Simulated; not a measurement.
# CaTiO3 (model cell, started as cubic perovskite with Ti in the octahedra): following an unstable mode, part 2 of 2

Wanted: the energy along a soft mode of CaTiO3 (model cell, started as cubic perovskite with Ti in the octahedra) and the structure at the end.

DFT PBEsol, scalar-relativistic, plane waves, PAW; PAW set soft_1.

So far, highest frequency on the path or at a solved wavevector (cm⁻¹): step 2 (response at finite wavevector) 889. Also lowest frequency on the path (cm⁻¹): step 2 -208.

### 4. The mode frozen in, largest atomic shift 0.45 Å

The atoms are moved along the unstable eigenvector, the largest shift by 0.45 Å, with the cell fixed.

Input file input.yaml:

```yaml
crystal:
  lattice:
    - [0.0, -3.8414739575, -3.8414739575]
    - [0.0, -3.8414739575, 3.8414739575]
    - [-7.6829479151, -3.8414739575, 0.0]
  atoms:
    - { symbol: Ca, position: [0.0, 0.0, 0.0] }
    - { symbol: Ca, position: [0.5, 0.5, 0.0] }
    - { symbol: Ca, position: [0.75, 0.75, 0.5] }
    - { symbol: Ca, position: [0.25, 0.25, 0.5] }
    - { symbol: Ti, position: [0.375, 0.875, 0.25] }
    - { symbol: Ti, position: [0.875, 0.375, 0.25] }
    - { symbol: Ti, position: [0.125, 0.625, 0.75] }
    - { symbol: Ti, position: [0.625, 0.125, 0.75] }
    - { symbol: O, position: [0.1835712678, 0.1835712678, 0.25] }
    - { symbol: O, position: [0.5664287322, 0.5664287322, 0.25] }
    - { symbol: O, position: [0.8164287322, 0.8164287322, 0.75] }
    - { symbol: O, position: [0.4335712678, 0.4335712678, 0.75] }
    - { symbol: O, position: [0.6835712678, 0.0664287322, 0.25] }
    - { symbol: O, position: [0.0664287322, 0.6835712678, 0.25] }
    - { symbol: O, position: [0.3164287322, 0.9335712678, 0.75] }
    - { symbol: O, position: [0.9335712678, 0.3164287322, 0.75] }
    - { symbol: O, position: [0.25, 0.75, 0.5] }
    - { symbol: O, position: [0.75, 0.25, 0.5] }
    - { symbol: O, position: [0.0, 0.5, 1.0] }
    - { symbol: O, position: [0.5, 0.0, 1.0] }
kpoints:
  mp_grid: { grid: [6, 6, 6] }
hamiltonian:
  xc: pbesol
  pseudopotentials: { kind: paw, paw: { folder: soft_1 }, xc_functional: pbe }
scf:
  occupations: { method: gaussian, width: 0.02 }
output:
  forces: true
  stress: true
  eigenvalues: true
```

The run is started by

```sh
> dft run input.yaml --threads 8 --pin off --max-ram 16384MiB --backend cpu --events-out ev --progress --plain --runs-dir out
```

Numbers of over 12 decimals in the logs are rounded to 6 here.

Output:

```text
[...]
Crystal: 20 atoms, lattice volume = 226.753 Å³
Basis set: ecut = 420 eV, 4457 PW (Γ), exchange–correlation on 80×80×120 points (8 copies of the dense FFT grid, shifted against one another)
Bands: 100, of which v1, the nominal top of the filled ones, is band 80 counted from 1 (79 counted from 0)
Symmetry: 16 space group operations
[...]
k-points: 30 of 216
[...]
k-point 0: bands = [... 76 lower, 8.6944, 8.6944, 8.8624, 8.8624, 11.1119, 11.1119, 11.2925, 11.4171, ... 9 higher]
  k-point 1: bands = [... 76 lower, 8.7183, 8.7183, 8.8407, 8.8407, 11.2713, 11.2713, 11.3002, 11.4082, ... 9 higher]
  k-point 2: bands = [... 76 lower, 8.8044, 8.8044, 8.9513, 8.9513, 11.3217, 11.3847, 11.6571, 11.6571, ... 9 higher]
  k-point 29: bands = [... 76 lower, 8.1580, 8.3623, 8.7175, 8.8627, 11.3794, 11.7702, 12.6381, 12.6629, ... 9 higher]
[key lines of the parts left out:]
SCF converged after 9 iterations
Free energy (F): -23834.468079 eV
Fermi energy:    10.076640 eV
P = ⅓ Tr σ = -3.7394 GPa (-37.394 kbar)
```

Wall time 11 s (8 threads of Intel Xeon at 2.70GHz, shared host); peak memory 1.5 GiB; 78 s of CPU time.

Numbers from this step:

| Item | Value |
| --- | --- |
| pressure | -3.739 GPa |
| gap on the k-mesh | 2.071 eV |
| energy from the undistorted cell | -40.98 meV/atom |

The energy, extrapolated to zero smearing, is -40.98 meV/atom against the undistorted cell.

The run ends at a pressure of -3.74 GPa, with forces up to 0.099 eV/Å.

### 5. Energy along the mode, all amplitudes (two of the runs are shown above)

An imaginary frequency means negative curvature, so the energy should fall and then rise again as anharmonic terms take over.

This step gave:

| Quantity | Value |
| --- | --- |
| depth at the lowest point sampled | 40.98 meV/atom |
| largest atomic shift at that point | 0.45 Å |

Energy from the parent against largest atomic shift:

| largest atomic shift (Å) | energy from the parent (meV/atom) |
| --- | --- |
| 0.000 | 0 |
| 0.040 | -0.769 |
| 0.080 | -3.03 |
| 0.140 | -8.86 |
| 0.220 | -19.8 |
| 0.320 | -33.9 |
| 0.450 | -41.0 |
| 0.600 | -8.59 |

Displacement at unit largest shift by atom:

| atom | x (Å) | y (Å) | z (Å) | size |
| --- | --- | --- | --- | --- |
| Ca1 | 0.00 | 0.00 | 0.00 | 0.00 |
| Ca2 | 0.00 | 0.00 | 0.00 | 0.00 |
| Ca3 | 0.00 | 0.00 | 0.00 | 0.00 |
| Ca4 | 0.00 | 0.00 | 0.00 | 0.00 |
| Ti5 | 0.00 | 0.00 | 0.00 | 0.00 |
| Ti6 | 0.00 | 0.00 | 0.00 | 0.00 |
| Ti7 | 0.00 | 0.00 | 0.00 | 0.00 |
| Ti8 | 0.00 | 0.00 | 0.00 | 0.00 |
| O9 | 0.00 | -1.00 | 0.00 | 1.00 |
| O10 | 0.00 | 1.00 | 0.00 | 1.00 |
| O11 | 0.00 | 1.00 | 0.00 | 1.00 |
| O12 | 0.00 | -1.00 | 0.00 | 1.00 |
| O13 | 0.00 | 0.00 | -1.00 | 1.00 |
| O14 | 0.00 | 0.00 | 1.00 | 1.00 |
| O15 | 0.00 | 0.00 | 1.00 | 1.00 |
| O16 | 0.00 | 0.00 | -1.00 | 1.00 |
| O17 | 0.00 | 0.00 | 0.00 | 0.00 |
| O18 | 0.00 | 0.00 | 0.00 | 0.00 |
| O19 | 0.00 | 0.00 | 0.00 | 0.00 |
| O20 | 0.00 | 0.00 | 0.00 | 0.00 |

The lowest of the steps tried is at 0.45 Å, 41.0 meV/atom below the parent; the bottom of the well need not coincide with a step.

### 6. Relaxation from the frozen mode

Starting from the lowest point found, all atoms and the cell are let go, so that strain and other modes of the same symmetry can join in.

input.yaml: that of step 4 with these lines changed.

```diff
@@ -32,3 +32,3 @@
 scf:
-  occupations: { method: gaussian, width: 0.02 }
+  occupations: { method: fixed }
 output:
@@ -37 +37,6 @@
   eigenvalues: true
+relax:
+  adjacent_minimum: "off"
+  f_tol: 0.002
+  max_steps: 120
+  cell: { stress_tol: 0.03 }
```

Output:

```text
[...]
Crystal: 20 atoms, lattice volume = 226.753 Å³
Basis set: ecut = 420 eV, 4457 PW (Γ), exchange–correlation on 80×80×120 points (8 copies of the dense FFT grid, shifted against one another)
Bands: 100, of which v1, the nominal top of the filled ones, is band 80 counted from 1 (79 counted from 0)
Symmetry: 16 space group operations
[...]
k-points: 30 of 216
[...]
SCF iter   1: F=—  HF=-23836.517886 eV  |F-HF|=—  |Δ(HF+E_count)|=         —  Δρ=6.13e-2  dr2=8.41e0  ethr=3.10e-3  ⟨swp⟩=5.0  Hψ=9752  notcnv=0  defer=466
[...]
SCF iter  11: F=-23834.468079 eV  HF=-23834.468079 eV  |F-HF|=6.91e-10  |Δ(HF+E_count)|=   1.32e-7  Δρ=1.57e-6  dr2=5.89e-9  ethr=6.25e-11  ⟨swp⟩=14.0  Hψ=17303  notcnv=0
SCF 1 converged in 11 iterations: F = -23834.468079 eV  dr2 = 5.89e-9
[...]
relax step   1: F+E_penalty+E_count = -23834.46807923 eV  Δ(F+E_penalty+E_count) = +0.000e0 eV  max|allowed force component| = 9.740e-2 eV/Å  Δτ_max = 0.0000 Å  P = -3.739 GPa  Ω = 226.753 Å³  (11 SCF iters, dr2 threshold 1.00e-7 eV, accepted)
Crystal: 20 atoms, lattice volume = 222.319 Å³
Basis set: ecut = 420 eV, 4329 PW (Γ), exchange–correlation on 80×80×120 points (8 copies of the dense FFT grid, shifted against one another)
[...]
iter 1 solved again at ethr=7.76e-6 eV; its pass at ethr=3.10e-3 eV (dr2=1.24e-2 eV) is discarded
[...]
SCF iter   6: F=-23834.586351 eV  HF=-23834.586351 eV  |F-HF|=4.58e-7  |Δ(HF+E_count)|=   2.03e-6  Δρ=2.64e-5  dr2=1.18e-6  ethr=1.25e-9  ⟨swp⟩=13.6  Hψ=17627  notcnv=0
SCF 2 converged in 6 iterations: F = -23834.586351 eV  dr2 = 1.18e-6
relax step   2: F+E_penalty+E_count = -23834.58635105 eV  Δ(F+E_penalty+E_count) = -1.183e-1 eV  max|allowed force component| = 6.381e-2 eV/Å  Δτ_max = 0.0102 Å  P = -0.450 GPa  Ω = 222.319 Å³  energy of the carried Pulay correction = +1.092e-2 eV  (6 SCF iters, dr2 threshold 2.00e-6 eV, accepted)
Crystal: 20 atoms, lattice volume = 221.025 Å³
Basis set: ecut = 420 eV, 4297 PW (Γ), exchange–correlation on 80×80×120 points (8 copies of the dense FFT grid, shifted against one another)
[...]
SCF iter   7: F=-23834.615747 eV  HF=-23834.615747 eV  |F-HF|=1.02e-7  |Δ(HF+E_count)|=   2.92e-7  Δρ=8.62e-6  dr2=1.90e-7  ethr=1.25e-9  ⟨swp⟩=14.9  Hψ=16051  notcnv=0
SCF 3 converged in 7 iterations: F = -23834.615747 eV  dr2 = 1.90e-7
relax step   3: F+E_penalty+E_count = -23834.61574713 eV  Δ(F+E_penalty+E_count) = -2.940e-2 eV  max|allowed force component| = 2.180e-2 eV/Å  Δτ_max = 0.0045 Å  P = +0.372 GPa  Ω = 221.025 Å³  energy of the carried Pulay correction = +1.415e-2 eV  (7 SCF iters, dr2 threshold 2.00e-6 eV, accepted)
[...]
relax step   4: F+E_penalty+E_count = -23834.61614261 eV  Δ(F+E_penalty+E_count) = -3.955e-4 eV  max|allowed force component| = 2.693e-3 eV/Å  Δτ_max = 0.0046 Å  P = +0.040 GPa  Ω = 221.438 Å³  energy of the carried Pulay correction = +1.311e-2 eV  (4 SCF iters, dr2 threshold 1.69e-6 eV, accepted)
[...]
relax step   5: F+E_penalty+E_count = -23834.61605479 eV  Δ(F+E_penalty+E_count) = +8.782e-5 eV  max|allowed force component| = 6.317e-4 eV/Å  Δτ_max = 0.0007 Å  P = -0.008 GPa  Ω = 221.477 Å³  energy of the carried Pulay correction = +1.302e-2 eV  (6 SCF iters, dr2 threshold 6.22e-9 eV, accepted)
[...]
relax step   6: F+E_penalty+E_count = -23834.60588098 eV  Δ(F+E_penalty+E_count) = +1.017e-2 eV  max|allowed force component| = 7.785e-4 eV/Å  Δτ_max = 0.0000 Å  P = -0.095 GPa  Ω = 221.477 Å³  stress off target by 1.34e-1 GPa  SCF on the basis re-selected at this cell (its energy is not comparable with the rows above)  (7 SCF iters)
[...]
relax step   7: F+E_penalty+E_count = -23834.60626111 eV  Δ(F+E_penalty+E_count) = -3.801e-4 eV  max|allowed force component| = 1.623e-4 eV/Å  Δτ_max = 0.0006 Å  P = -0.000 GPa  Ω = 221.353 Å³  energy of the carried Pulay correction = +3.139e-4 eV  (5 SCF iters, dr2 threshold 4.49e-8 eV, accepted)
[...]
SCF iter   6: F=-23834.605953 eV  HF=-23834.605953 eV  |F-HF|=1.82e-11  |Δ(HF+E_count)|=  1.82e-11  Δρ=1.34e-7  dr2=2.70e-11  ethr=1.00e-12  ⟨swp⟩=14.8  Hψ=16228  notcnv=0
SCF 8 converged in 6 iterations: F = -23834.605953 eV  dr2 = 2.70e-11
relax step   8: F+E_penalty+E_count = -23834.60595270 eV  Δ(F+E_penalty+E_count) = +3.084e-4 eV  max|allowed force component| = 1.601e-4 eV/Å  Δτ_max = 0.0000 Å  P = -0.002 GPa  Ω = 221.353 Å³  stress off target by 2.88e-3 GPa  SCF on the basis re-selected at this cell (its energy is not comparable with the rows above)  (6 SCF iters)
[...]
SCF converged after 6 iterations
Free energy (F): -23834.605953 eV
[...]
Internal energy: -23834.605953 eV  (E = F + TS)
E sigma→0 (E₀):  -23834.605953 eV
Fermi energy:    9.342418 eV
[...]
--- Forces (eV/Å), atoms counted from 1 ---
  atom   1  Ca    -0.00000000     0.00000000     0.00000000
  atom   2  Ca     0.00000000    -0.00000000    -0.00000000
  atom   3  Ca     0.00000000    -0.00000000    -0.00000000
  atom   4  Ca    -0.00000000     0.00000000     0.00000000
  atom   5  Ti     0.00014949     0.00000000     0.00000000
  atom   6  Ti     0.00014949    -0.00000000    -0.00000000
  atom   7  Ti    -0.00014949     0.00000000     0.00000000
  atom   8  Ti    -0.00014949    -0.00000000    -0.00000000
  atom   9  O      0.00003334    -0.00016013    -0.00000000
  atom  10  O      0.00003334     0.00016013     0.00000000
  atom  11  O     -0.00003334     0.00016013     0.00000000
  atom  12  O     -0.00003334    -0.00016013    -0.00000000
  atom  13  O      0.00003334    -0.00000000    -0.00016013
  atom  14  O      0.00003334    -0.00000000     0.00016013
  atom  15  O     -0.00003334     0.00000000     0.00016013
  atom  16  O     -0.00003334    -0.00000000    -0.00016013
  atom  17  O     -0.00000000    -0.00000000    -0.00000000
  atom  18  O      0.00000000     0.00000000     0.00000000
  atom  19  O     -0.00000000    -0.00000000     0.00000000
  atom  20  O      0.00000000     0.00000000     0.00000000
  max |Σ_I F_I| component: 4.34e-19 eV/Å
--- Stress (GPa, compression-positive) ---
       -0.000153      -0.000000       0.000000
       -0.000000      -0.002877      -0.000000
        0.000000      -0.000000      -0.002877
  P = ⅓ Tr σ = -0.0020 GPa (-0.020 kbar)
--- Band table (eV; the first three rows and the last of 30) ---
  k-point 0: bands = [... 76 lower, 9.0851, 9.0851, 9.2352, 9.2352, 11.4708, 11.4708, 11.7210, 11.8360, ... 16 higher]
  k-point 1: bands = [... 76 lower, 9.0917, 9.0917, 9.2169, 9.2169, 11.6225, 11.6225, 11.7282, 11.8278, ... 16 higher]
  k-point 2: bands = [... 76 lower, 9.1862, 9.1862, 9.2473, 9.2473, 11.7482, 11.8061, 11.9916, 11.9916, ... 16 higher]
  k-point 29: bands = [... 76 lower, 8.4857, 8.6945, 8.9705, 9.1309, 11.7571, 12.1233, 12.9932, 13.1429, ... 16 higher]
--- Relaxed structure (6 steps of the walk, 6 accepted, 2 SCFs on fresh bases) ---
  F+E_penalty+E_count = -23834.60595270 eV   max|allowed force component| = 1.601e-4 eV/Å   (the final SCF, on the basis selected at the relaxed cell)
  cell:  # Å, volume = 221.3526 Å³
    - [0, -3.775946, -3.775946]
    - [0, -3.775946, 3.775946]
    - [-7.762529, -3.775946, 0]
  atoms:
    - { symbol: Ca, position: [0, 0, 0] }
    - { symbol: Ca, position: [0.5, 0.5, 0] }
    - { symbol: Ca, position: [0.75, 0.75, 0.5] }
    - { symbol: Ca, position: [0.25, 0.25, 0.5] }
    - { symbol: Ti, position: [0.374817, 0.874817, 0.250366] }
    - { symbol: Ti, position: [0.874817, 0.374817, 0.250366] }
    - { symbol: Ti, position: [0.125183, 0.625183, 0.749634] }
    - { symbol: Ti, position: [0.625183, 0.125183, 0.749634] }
    - { symbol: O, position: [0.184792, 0.184792, 0.250428] }
    - { symbol: O, position: [0.564780, 0.564780, 0.250428] }
    - { symbol: O, position: [0.815208, 0.815208, 0.749572] }
    - { symbol: O, position: [0.435220, 0.435220, 0.749572] }
    - { symbol: O, position: [0.684792, 0.064780, 0.250428] }
    - { symbol: O, position: [0.064780, 0.684792, 0.250428] }
    - { symbol: O, position: [0.315208, 0.935220, 0.749572] }
    - { symbol: O, position: [0.935220, 0.315208, 0.749572] }
    - { symbol: O, position: [0.25, 0.75, 0.5] }
    - { symbol: O, position: [0.75, 0.25, 0.5] }
    - { symbol: O, position: [0.0, 0.5, 1.0] }
    - { symbol: O, position: [0.5, 0.0, 1.0] }
```

The job ended after 89 s (8 threads; peak memory 1.6 GiB).

The steps of the relaxation:

| step | energy less that of the first step (eV) | largest force component (eV/Å) | pressure (GPa) | volume (Å³) |
| --- | --- | --- | --- | --- |
| 1 | 0.0000 | 0.0974 | -3.74 | 226.75 |
| 2 | -0.1183 | 0.0638 | -0.45 | 222.32 |
| 3 | -0.1477 | 0.0218 | 0.37 | 221.03 |
| 4 | -0.1481 | 0.0027 | 0.04 | 221.44 |
| 5 | -0.1480 | 0.0006 | -0.01 | 221.48 |
| 6* | -0.1378 | 0.0008 | -0.09 | 221.48 |
| 7 | -0.1382 | 0.0002 | 0.00 | 221.35 |
| 8* | -0.1379 | 0.0002 | 0.00 | 221.35 |

Relaxation steps marked * repeat the geometry before them on a plane-wave basis chosen anew for their cell, so energy and pressure can jump there.

Forces are held to the 16 operations that the run works with; a distortion that breaks them can't arise in this run.

| conventional cell, symmetrised | before | after | change |
| --- | --- | --- | --- |
| a (Å) | 5.433 | 5.340 | -1.7 % |
| b (Å) | 5.433 | 5.340 | -1.7 % |
| c (Å) | 15.366 | 15.525 | +1.0 % |
| volume (Å³/atom) | 11.34 | 11.07 | -2.4 % |

The atoms that moved most (Å, as changes of fractional coordinates times the final cell):

| atom | dx | dy | dz | length |
| --- | --- | --- | --- | --- |
| O10 | -0.003 | 0.011 | 0.000 | 0.011 |
| O11 | 0.003 | 0.011 | 0.000 | 0.011 |
| O13 | -0.003 | 0.000 | -0.011 | 0.011 |
| O14 | -0.003 | 0.000 | 0.011 | 0.011 |
| O16 | 0.003 | 0.000 | -0.011 | 0.011 |
| O15 | 0.003 | 0.000 | 0.011 | 0.011 |
| O12 | 0.003 | -0.011 | 0.000 | 0.011 |
| O9 | -0.003 | -0.011 | 0.000 | 0.011 |

This step gave:

```yaml
pressure: -0.001969 GPa
gap_on_the_k_mesh: 2.128 eV
volume_per_atom: 11.07 Å³
```

The distorted start has space group I4/mcm; the relaxation ends in I4/mcm.

### 7. The new phase in its own primitive cell

The relaxed structure is symmetrised, reduced to its primitive cell and relaxed tightly, as its phonons need.

Input file input.yaml:

```yaml
crystal:
  lattice:
    - [-2.6699966897, 2.6699966897, 7.7625289561]
    - [2.6699966897, -2.6699966897, 7.7625289561]
    - [2.6699966897, 2.6699966897, -7.7625289561]
  atoms:
    - { symbol: Ca, position: [0.5, 0.0, 0.5] }
    - { symbol: Ca, position: [0.0, 0.5, 0.5] }
    - { symbol: Ca, position: [0.75, 0.25, 0.5] }
    - { symbol: Ca, position: [0.25, 0.75, 0.5] }
    - { symbol: Ti, position: [0.6251832066, 0.6251832066, 0.0] }
    - { symbol: Ti, position: [0.1251832066, 0.1251832066, 0.0] }
    - { symbol: Ti, position: [0.8748167934, 0.8748167934, 0.0] }
    - { symbol: Ti, position: [0.3748167934, 0.3748167934, 0.0] }
    - { symbol: O, position: [0.935220331, 0.435220331, 0.1200123851] }
    - { symbol: O, position: [0.3152079459, 0.8152079459, 0.8799876149] }
    - { symbol: O, position: [0.064779669, 0.564779669, 0.8799876149] }
    - { symbol: O, position: [0.6847920541, 0.1847920541, 0.1200123851] }
    - { symbol: O, position: [0.8152079459, 0.935220331, 0.5] }
    - { symbol: O, position: [0.435220331, 0.3152079459, 0.5] }
    - { symbol: O, position: [0.1847920541, 0.064779669, 0.5] }
    - { symbol: O, position: [0.564779669, 0.6847920541, 0.5] }
    - { symbol: O, position: [0.75, 0.75, 0.0] }
    - { symbol: O, position: [0.25, 0.25, 0.0] }
    - { symbol: O, position: [0.0, 0.0, 0.0] }
    - { symbol: O, position: [0.5, 0.5, 0.0] }
kpoints:
  mp_grid: { grid: [8, 8, 8] }
hamiltonian:
  xc: pbesol
  pseudopotentials: { kind: paw, paw: { folder: soft_1 }, xc_functional: pbe }
scf:
  occupations: { method: fixed }
output:
  forces: true
  stress: true
  eigenvalues: true
relax:
  adjacent_minimum: "off"
  f_tol: 0.001
  max_steps: 60
  cell: { stress_tol: 0.01 }
```

Output:

```text
[...]
- { symbol: O, position: [0.684792, 0.184792, 0.120012] }
    - { symbol: O, position: [0.815208, 0.935220331, 0.5] }
    - { symbol: O, position: [0.435220, 0.3152079459, 0.5] }
    - { symbol: O, position: [0.184792, 0.064780, 0.5] }
    - { symbol: O, position: [0.564780, 0.684792, 0.5] }
    - { symbol: O, position: [0.75, 0.75, 0.0] }
    - { symbol: O, position: [0.25, 0.25, 0.0] }
    - { symbol: O, position: [0.0, 0.0, 0.0] }
    - { symbol: O, position: [0.5, 0.5, 0.0] }
[key lines of the parts left out:]
SCF converged after 8 iterations
Free energy (F): -23834.605939 eV
Fermi energy:    9.342407 eV
P = ⅓ Tr σ = -0.0021 GPa (-0.021 kbar)
```

Run time: 48 s. Hardware: 8 threads; peak memory 1.8 GiB; 5.9 min of CPU time.

Little changed from the start: no atom moved by 0.005 Å and no cell edge by 0.1 %.

This step gave:

| Item | Value |
| --- | --- |
| pressure | -0.002077 GPa |
| direct gap on mesh | 2.236 eV |

The largest force component left is 0.15 meV/Å and the pressure is -0.002 GPa, within the tolerances set. The cell now holds 11.07 Å³/atom.

### 8. The phases reached

The phases reached along the modes that were followed are set side by side.

Energies are those of the first relaxation, on the mesh of the frozen mode; space group, volume and gap are those of the last relaxation. Phases, by row:

| mode frozen in | space group | energy from parent (meV/atom) | volume (Å³/atom) | gap on mesh (eV) | lowest zone-centre optical mode (cm⁻¹) | largest shift (Å) |
| --- | --- | --- | --- | --- | --- | --- |
| parent | Pm-3m | 0 | 11.34 | 1.894 | – | – |
| q = (-0.5, -0.5, -0.5), 208i cm⁻¹ | I4/mcm | -51.57 | 11.05 | 2.381 | -105.5 | 0.459 |
| q = (-0.5, -0.5, -0.5), 208i cm⁻¹ | R-3c | -55.44 | 11.09 | 2.353 | -125 | 0.383 |
| q = (-0.5, -0.5, -0.5), 208i cm⁻¹ | Imma | -58.46 | 11.07 | 2.257 | -46.7 | 0.469 |
| q = (0.25, -0.5, -0.5), 203i cm⁻¹ | I4/mcm | -47.87 | 11.07 | 2.128 | – | 0.453 |

### 9. Results

```
unstable mode of the parent                                                      : q = (0.25, -0.5, -0.5), 203i cm⁻¹
depth at the lowest point sampled                                                : 41.0 meV/atom
largest atomic shift at that point                                               : 0.45 Å
space group reached (within 0.01 Å)                                              : I4/mcm
energy gained over the parent (first relaxation, on the mesh of the frozen mode) : 47.9 meV/atom
volume per atom, phase reached                                                   : 11.1 Å³
gap on the k-mesh, phase reached                                                 : 2.13 eV
```

In words: Along this mode the structure falls into I4/mcm, 47.9 meV/atom below the parent. At the parent's cell the well is 40.98 meV/atom deep on the steps tried, with its lowest point at a shift of 0.45 Å. Relaxing atoms and cell changes the gain by +6.89 meV/atom against the lowest step (energies at zero smearing). The modes of the phase reached were not computed on this path. Of the 4 patterns followed to their end from this parent, this one ends 10.6 meV/atom above the lowest, Imma. Each path keeps the symmetry of its pattern, so a lower phase may lie along a pattern not tried. The PAW files were made for PBE and serve the other functionals too. The starting cell was built on a prototype and not taken from a measurement, so the phase need not exist.

[Logs are printed without paths, hosts, clocks, repeated set-up lines and the standing remarks that a program may print on its own settings, such as how far it seeks lower states.]

[Hosts, paths, dates, database ids (printed as entryN), source tags and the programs' standing remarks are cut or masked in the printed files.]
